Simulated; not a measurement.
## Ca2C (model cell, started as antifluorite): phonon inputs changed

Aim: a phonon run on Ca2C (model cell, started as antifluorite) at the usual settings, then tests of other inputs against it.

Method: DFT PBEsol, scalar-relativistic, plane waves, PAW.

Report form: the programs' logs are mostly left out.

The structure was built from a prototype and need not be the compound's stable phase.

## Step 1: The starting structure

The structure is cubic, space group Fm-3m (No. 225). The conventional cell has a = 6.205 Å, b = 6.205 Å, c = 6.205 Å, α = 90.00°, β = 90.00°, γ = 90.00°. Nearest to C lie 8 Ca at 2.69 Å. Nearest to Ca lie 4 C at 2.69 Å. Farther neighbours are not listed.

## Step 2: Linear response at the zone centre

The cell comes from relaxations at this level that are not shown. The zone centre comes first: it holds the modes that light can see, as far as symmetry allows. No field response is asked.

Contents of input.yaml:

```yaml
crystal:
  lattice:
    - [0.0, 3.1025879259, 3.1025879259]
    - [3.1025879259, 0.0, 3.1025879259]
    - [3.1025879259, 3.1025879259, 0.0]
  atoms:
    - { symbol: C, position: [0.0, 0.0, 0.0] }
    - { symbol: Ca, position: [0.25, 0.25, 0.25] }
    - { symbol: Ca, position: [0.75, 0.75, 0.75] }
kpoints:
  mp_grid: { grid: [12, 12, 12] }
hamiltonian:
  xc: pbesol
scf:
  occupations: { method: gaussian, width: 0.01 }
output:
  eigenvalues: true
phonons:
  method: dfpt
```

Launch:

```console
dft run input.yaml --threads 4 --pin off --max-ram 7168MiB --backend cpu --events-out ev --progress --plain --runs-dir out
```

The job ended after 8.8 s (4 threads of Arm Neoverse V2, shared host; peak memory 0.73 GiB; 33 s of CPU time).

Numbers from this step:

| Quantity | Value |
| --- | --- |
| gap on the k-mesh | 0.1623 eV |
| volume per atom | 19.91 Å³ |
| sum-rule residual before enforcement | 2.04e-5 eV/Å² |
| point group | m-3m |
| highest optical mode at the zone centre (no LO-TO term) | 251.4 cm⁻¹ |
| lowest optical zone-centre mode | 224.5 cm⁻¹ |

Without the LO-TO term. Patterns of degenerate modes are one choice out of their space. Modes at Γ, with each element's share of the kinetic energy:

```tsv
mode	frequency (cm⁻¹)	symmetry	C %	Ca %
1	0.0	acoustic	13	87
2	0.0	acoustic	13	87
3	0.0	acoustic	13	87
4	224.5	T2g	0	100
5	224.5	T2g	0	100
6	224.5	T2g	0	100
7	251.4	T1u	87	13
8	251.4	T1u	87	13
9	251.4	T1u	87	13
```

Displacements in mode 5 (224.5 cm⁻¹), the largest set to 1:
```
C1   0.00  0.00  0.00
Ca2  0.00  0.00  1.00
Ca3  0.00  0.00 -1.00
```

Displacements in mode 8 (251.4 cm⁻¹), the largest set to 1:
```
C1   0.00  0.93  1.00
Ca2  0.00 -0.14 -0.15
Ca3  0.00 -0.14 -0.15
```

Before it was imposed, the acoustic sum rule was missed by 2.0e-5 eV/Å². Small misses are needed for a sound result but don't prove that mesh and cutoff are converged. The lowest optical mode is real, 225 cm⁻¹.

## Step 3: Response at finite wavevector

Stability and thermal properties need the whole zone. Linear response on a 4×4×4 q mesh gives force constants as far as a supercell of that size would.

input.yaml, as its differences from that of step 2:

```diff
@@ -19 +19,8 @@
   method: dfpt
+  qmesh: [4, 4, 4]
+  temperatures: { t_max: 1000, t_step: 50 }
+  qpath:
+    path:
+      - [[0.0, 0.0, 0.0], [0.5, 0.0, 0.5], [0.625, 0.25, 0.625]]
+      - [[0.375, 0.375, 0.75], [0.0, 0.0, 0.0], [0.5, 0.5, 0.5], [0.5, 0.25, 0.75], [0.5, 0.0, 0.5]]
+    npoints: 10
```

Elapsed: 5 min, on 4 threads; peak memory 3.8 GiB.

This step gave:

```yaml
sum_rule_residual_before_enforcement: 2.71e-5 eV/Å²
lowest_frequency_on_the_path: -59.69 cm⁻¹
highest_frequency_on_the_path_or_at_a_solved_wavevector: 416.9 cm⁻¹
lowest_mode_on_the_q_mesh_acoustic_modes_at_gamma_apart: -59.69 cm⁻¹
```

Frequencies (cm⁻¹) solved at each irreducible wavevector; negative means imaginary. Frequencies by wavevector, by row:

```tsv
q in reciprocal lattice units	star	mode 1	mode 2	mode 3	mode 4	mode 5	mode 6	mode 7	mode 8	mode 9
0 0 0	1	0	0	0	224.5	224.5	224.5	251.4	251.4	251.4
0 0 0.25	8	101.1	101.1	117.1	210.5	210.5	213.6	249.7	249.7	412.3
0 0 -0.5	4	156.6	167.2	167.2	189.2	189.2	211.5	232.7	232.7	401.2
0 0.25 0.25	6	59.5	59.5	152.8	192.8	219.3	219.3	273.9	273.9	416.9
0 0.25 -0.5	24	81.3	113.3	114.2	209.8	210.7	254.8	260	300.5	386.9
0 0.25 -0.25	12	61.6	157.3	170.6	182.8	185.2	226.9	250.4	309.2	390.7
0 -0.5 -0.5	3	-59.7	84.1	84.1	206.9	206.9	281.2	281.2	300.7	387.2
0.25 -0.5 -0.25	6	-18	60.8	175.7	175.7	207.9	275.3	297.8	339.8	339.8
```

Symmetry leaves 8 wavevectors to solve. The lowest mode among them, the acoustic zeros apart, lies at q = (0, -0.5, -0.5) and is imaginary, 59.7i cm⁻¹, so the energy falls along it.

## Step 4: Test: a larger cell

The change under test: a larger cell. A larger cell should soften most modes. Against the base run the input also has a 2×2×2 q mesh and a cap on SCF iterations.

input.yaml, as its differences from that of step 3:

```diff
@@ -2,5 +2,5 @@
   lattice:
-    - [0.0, 3.1025879259, 3.1025879259]
-    - [3.1025879259, 0.0, 3.1025879259]
-    - [3.1025879259, 3.1025879259, 0.0]
+    - [0.0, 3.2887432015, 3.2887432015]
+    - [3.2887432015, 0.0, 3.2887432015]
+    - [3.2887432015, 3.2887432015, 0.0]
   atoms:
@@ -15,2 +15,3 @@
   occupations: { method: gaussian, width: 0.01 }
+  max_iter: 80
 output:
@@ -19,3 +20,3 @@
   method: dfpt
-  qmesh: [4, 4, 4]
+  qmesh: [2, 2, 2]
   temperatures: { t_max: 1000, t_step: 50 }
```

Wall time 60 s (4 threads); peak memory 1.5 GiB.

The run was cut off at the time limit after its SCF cycle had converged; no result of it is taken.

The program's message: “Warning: render”

The fault put into the input: a cell 6 % too long on each side.

## Step 5: Test: spin polarisation on

The change under test: spin polarisation on. A non-magnetic cell should fall back to the same result. Against the base run the input also has no q mesh and Gaussian smearing of 0.05 eV.

Contents of input.yaml:

```yaml
crystal:
  lattice:
    - [0.0, 3.1025879259, 3.1025879259]
    - [3.1025879259, 0.0, 3.1025879259]
    - [3.1025879259, 3.1025879259, 0.0]
  atoms:
    - { symbol: C, position: [0.0, 0.0, 0.0], spin: 1.0 }
    - { symbol: Ca, position: [0.25, 0.25, 0.25] }
    - { symbol: Ca, position: [0.75, 0.75, 0.75] }
kpoints:
  mp_grid: { grid: [12, 12, 12] }
hamiltonian:
  xc: pbesol
scf:
  occupations: { method: gaussian, width: 0.05 }
output:
  eigenvalues: true
  populations: true
magnetization:
  spin_polarized: true
phonons:
  method: dfpt
```

Wall time 18 s (4 threads); peak memory 1 GiB; 66 s of CPU time.

Numbers from this step:

| Item | Value |
| --- | --- |
| gap on the k-mesh | 0.1624 eV |
| gap by spin | 0.1624, 0.1624 eV |
| sum-rule residual before enforcement | 7.25e-5 eV/Å² |

Without the LO-TO term. Patterns of degenerate modes are one choice out of their space. Modes at Γ, with each element's share of the kinetic energy:

```tsv
mode	frequency (cm⁻¹)	symmetry	C %	Ca %
1	0.0	acoustic	13	87
2	0.0	acoustic	13	87
3	0.0	acoustic	13	87
4	224.5	T2g	0	100
5	224.5	T2g	0	100
6	224.5	T2g	0	100
7	251.4	T1u	87	13
8	251.4	T1u	87	13
9	251.4	T1u	87	13
```

With spin polarisation on the modes at Γ move by up to 0.1 cm⁻¹.

## Step 6: What came out

| Property | Result |
| --- | --- |
| highest optical mode at the zone centre (no LO-TO term), base | 251 cm⁻¹ |
| lowest optical zone-centre mode, base | 225 cm⁻¹ |
| highest optical mode at the zone centre (no LO-TO term), spin polarisation on | 251 cm⁻¹ |
| lowest optical zone-centre mode, spin polarisation on | 225 cm⁻¹ |

**Reading.** With a larger cell the run was stopped at its time limit after 60 s, which says nothing on the setting. With spin polarisation on the modes at Γ move by up to 0.1 cm⁻¹. The base run itself has imaginary modes: it ran to its end, but the structure is not a minimum. The program warns that the interpolation holds no quadrupole term, so branches close to Γ can be off in this crystal. A phonon run warned that its eigensolver left some bands unconverged in a pass. The starting cell was built on a prototype and not taken from a measurement, so the phase need not exist. These are harmonic frequencies at zero temperature: anharmonic shifts, linewidths and thermal expansion are left out.

[Logs are printed without paths, hosts, clocks, repeated set-up lines and the standing remarks that a program may print on its own settings, such as how far it seeks lower states.]

[Hosts, paths, dates, database ids (printed as entryN), source tags and the programs' standing remarks are cut or masked in the printed files.]
